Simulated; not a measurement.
Records of electronic-structure calculations.

## Stretching the linear Bi chain

The cell holds 1 atom: 1 Bi. Its edges and angles: a = 7.500 Å, b = 7.500 Å, c = 2.799 Å, α = 90.0°, β = 90.0°, γ = 90.0°. Vacuum lies along a and b. The structure's axis is c.

| Property | Result |
| --- | --- |
| method | DFT LDA, plane waves, PAW; relaxation of a chain's period (and 2 further levels or steps) |
| program | unnamed code |
| settings of one run | cutoff 420 eV, 1×1×30 k-mesh, Fermi-Dirac occupations, smearing width 0.05 eV, collinear spin, starting moments 0.5 μB |
| cost | 11 runs, 3.7 min in all on 4 threads of Arm Neoverse V2, shared host (the runs of this entry) |
| notes | Values taken over the cell’s volume include its vacuum. The program’s warnings: filled band counts differ across k points and seeded moment not kept. Spin-orbit coupling is left out. Spin-orbit coupling is left out, which matters for the bands of heavy atoms. The lead’s cell of one atom keeps the chain straight and evenly spaced; a zigzag or dimerised form may lie lower. |
| relaxed cell length | 2.799 Å |
| conductance at period × 0.88 | 3.00 G₀ |
| conductance at period × 1.0 | 3.00 G₀ |
| conductance at period × 1.13 | 3.00 G₀ |
| conductance at period × 1.3 | 3.00 G₀ |
| absolute moment at period × 0.88 | 0 μB |
| absolute moment at period × 1.0 | 0 μB |
| absolute moment at period × 1.3 | 0 μB |

No moment survives at any length. Transport is coherent and elastic here: the atoms are frozen, so scattering by vibrations plays no part.

[Hosts, paths, dates, database ids (printed as entryN), source tags and the programs' standing remarks are cut or masked in the printed files.]
